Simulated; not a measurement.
Computed results, one entry a study.

**Ir(111) / 3.5 Å vacuum / Pt(111) under bias**

The cell holds 22 atoms: 11 Ir and 11 Pt. Cell: a = 2.715 Å, b = 2.715 Å, c = 63.292 Å, α = 90.0°, β = 90.0°, γ = 120.0°. It derives from Ir and Pt. Regions: left lead, 11 atoms (11 Ir); right lead, 11 atoms (11 Pt). Vacuum lies along c.

| Property | Result |
| --- | --- |
| method | plane-wave DFT, LDA, PAW files; density and current solved under bias between two reservoirs (Landauer), atoms on ideal sites; PAW set soft_1 (and 2 further levels or steps) |
| program | unnamed code |
| settings of one run | cutoff 420 eV, 8×8×1 k-mesh, Fermi-Dirac occupations, smearing width 0.1 eV, left face Ir(111), right face Pt(111), gap 3.5 A, plane to plane, PAW set soft 1 |
| cost | 2 runs, 29 min in all on 4 threads of Arm Neoverse V1, shared host (the runs of this entry) |
| notes | The program’s warnings: xc potential rough in thin density. On every other k-point the current differs by up to 7.8 % (at 1.6 V), a sign, though no proof, that the mesh serves. Spin-orbit coupling is left out, which matters for Ir and Pt. |
| conductance at 0 V | 5.7e14 S/m² |
| current density at -1.6 V | -1.02e15 A/m² |
| current density at -0.8 V | -6.03e14 A/m² |
| current density at 0.8 V | 3.85e14 A/m² |
| current density at 1.6 V | 7.31e14 A/m² |
| voltage drop at 1.6 V | 1.39 V |

The junction passes 7.3e14 A/m² at 1.6 V and has a conductance of 5.7e14 S/m² at 0 V. With 0.47 G0 per surface cell the junction passes 33 % of the leads' 1.4 channels, far from deep tunnelling.

[Hosts, paths, dates, database ids (printed as entryN), source tags and the programs' standing remarks are cut or masked in the printed files.]
